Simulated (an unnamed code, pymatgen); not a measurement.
# Powder indexing, worked

Radiation: neutrons of λ = 1.1545 Å (absorption by B left out). One phase. Its formula is Ta3TlB. Its calculated density is 15.15 g/cm³.

The pattern is calculated, not measured: kinematic powder neutron diffraction, constant wavelength, bound coherent scattering lengths of natural elements, Lorentz factor 1/(sin² θ cos θ), nuclear scattering alone (pymatgen; isotropic B of 0.24 Å² (Tl), 0.27 Å² (Ta) and 0.52 Å² (B)). Listed are all lines between 1° and 80°.

| 2θ (°) | d (Å) | I |
| --- | --- | --- |
| 15.204 | 4.3634 | 3.8 |
| 21.566 | 3.0854 | 16.7 |
| 26.492 | 2.5192 | 85.9 |
| 30.684 | 2.1817 | 99.2 |
| 34.413 | 1.9514 | 2.9 |
| 37.816 | 1.7814 | 11.1 |
| 43.947 | 1.5427 | 100.0 |
| 46.766 | 1.4545 | 2.0 |
| 49.460 | 1.3798 | 6.6 |
| 52.050 | 1.3156 | 72.9 |
| 54.551 | 1.2596 | 44.9 |
| 56.977 | 1.2102 | 1.0 |
| 59.338 | 1.1662 | 9.5 |
| 63.899 | 1.0909 | 25.7 |
| 66.111 | 1.0583 | 1.5 |
| 68.287 | 1.0285 | 5.5 |
| 70.430 | 1.0010 | 44.4 |
| 72.545 | 0.9757 | 83.7 |
| 74.636 | 0.9522 | 1.2 |
| 76.706 | 0.9303 | 3.1 |

**Task.** Index the lines, give the cell and say what the absences tell of the space group.

Take 1/d² = (2 sin θ/λ)² for each line. The values are whole multiples N of one number, 0.052522 Å⁻², so the metric is cubic with N = h² + k² + l².

| 2θ (°) | 1/d² (Å⁻²) | N | hkl | a = d√N (Å) |
| --- | --- | --- | --- | --- |
| 15.204 | 0.05252 | 1 | 100 | 4.3635 |
| 21.566 | 0.10504 | 2 | 110 | 4.3634 |
| 26.492 | 0.15756 | 3 | 111 | 4.3635 |
| 30.684 | 0.21008 | 4 | 200 | 4.3635 |
| 34.413 | 0.26261 | 5 | 210 | 4.3634 |
| 37.816 | 0.31513 | 6 | 211 | 4.3634 |
| 43.947 | 0.42017 | 8 | 220 | 4.3635 |
| 46.766 | 0.47269 | 9 | 221, 300 | 4.3635 |
| 49.460 | 0.52521 | 10 | 310 | 4.3635 |
| 52.050 | 0.57774 | 11 | 311 | 4.3635 |
| 54.551 | 0.63025 | 12 | 222 | 4.3635 |
| 56.977 | 0.68277 | 13 | 320 | 4.3635 |
| 59.338 | 0.73530 | 14 | 321 | 4.3635 |
| 63.899 | 0.84036 | 16 | 400 | 4.3634 |
| 66.111 | 0.89286 | 17 | 322, 410 | 4.3635 |
| 68.287 | 0.94539 | 18 | 411, 330 | 4.3635 |
| 70.430 | 0.99791 | 19 | 331 | 4.3635 |
| 72.545 | 1.05043 | 20 | 420 | 4.3635 |
| 74.636 | 1.10296 | 21 | 421 | 4.3635 |
| 76.706 | 1.15548 | 22 | 332 | 4.3635 |

Cell: a = 4.3635 Å; volume 83.1 Å³.

In the true structure no condition holds for general hkl: the lattice is primitive. The space group sets no further condition on zones or rows. Absences alone leave P23, Pm-3, P432, P-43m and Pm-3m; intensities must choose among them.

Z = ρV/(1.6605 M) = 15.15 × 83.1/(1.6605 × 758.04) = 1.00, so Z = 1.

The pattern was computed from this structure, Ta3TlB, Pm-3m (no. 221):

```csv
site,atom,x,y,z
1a,Tl,0,0,0
3c,Ta,1/2,1/2,0
1b,B,1/2,1/2,1/2
```

The structure is made up (other elements in a known structure type) and was relaxed with DFT (PBEsol) in that symmetry; it need not be stable.

Run times and hardware (Ta3TlB), all on 4 threads of AMD EPYC 7B13 (Zen 3), shared host:

| program | run | level | atoms | k-mesh | cutoff | wall time |
| --- | --- | --- | --- | --- | --- | --- |
| pymatgen | neutron powder pattern | – | – | – | – | 1.4 s |
| unnamed code | cell relaxation | PBEsol | 5 | 6×6×6 | 420 eV | 3.5 s |

[Logs are printed without paths, hosts, clocks, repeated set-up lines and the standing remarks that a program may print on its own settings, such as how far it seeks lower states.]

[A formula made up here can match a known compound.]
